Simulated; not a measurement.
# Calculated records

## A hypothetical structure for LaTl3B2

It takes space group P6/mmm (No. 191, hexagonal). Conventional cell: a = 6.169 Å, b = 6.169 Å, c = 3.786 Å, α = 90.00°, β = 90.00°, γ = 120.00°. Nearest to Tl lie 4 B at 2.60 Å and 4 Tl at 3.08 Å and 4 La at 3.62 Å. La has 6 B at 3.56 Å and 12 Tl at 3.62 Å and 2 La at 3.79 Å nearest. B has 6 Tl at 2.60 Å and 3 La at 3.56 Å and 3 B at 3.56 Å nearest. Farther neighbours are not listed.

```xyz
6
Lattice="6.1694 0.0000 0.0000 -3.0847 5.3428 0.0000 0.0000 0.0000 3.7858" Properties=species:S:1:pos:R:3 pbc="T T T"
Tl    3.0847    0.0000    1.8929
Tl    1.5423    2.6714    1.8929
Tl   -1.5423    2.6714    1.8929
La    0.0000    0.0000    0.0000
B     0.0000    3.5619    0.0000
B     3.0847    1.7809    0.0000
```

```
method               : DFT, PBEsol, plane-wave PAW, files of the set soft_1, scalar-relativistic, no spin, cell and ions relaxed at zero pressure; PAW set soft_1 (and 1 further level or step)
program              : unnamed code
settings of one run  : cutoff 420 eV, 5×5×7 k-mesh, Fermi-Dirac occupations, smearing width 0.05 eV, PAW set soft 1
cost                 : 2 runs, 13 s in all on 4 threads of Arm Neoverse V2, shared host (the runs of this entry)
notes                : Bands cross the Fermi level, so it is a metal or semimetal at this level. Spin-orbit coupling is left out, which can matter for elements this heavy.
space group, relaxed : P6/mmm
conventional cell    : a = 6.169, b = 6.169, c = 3.786 Å; α = 90.0°, β = 90.0°, γ = 120.0°
volume per atom      : 20.80 Å³ (guess 21.81)
```

LaTl3B2 relaxes to P6/mmm with a = 6.169, b = 6.169 and c = 3.786 Å. The guessed volume was 5 % too large.

[Logs are printed without paths, hosts, clocks, repeated set-up lines and the standing remarks that a program may print on its own settings, such as how far it seeks lower states.]

[Hosts, paths, dates, database ids (printed as entryN), source tags and the programs' standing remarks are cut or masked in the printed files.]
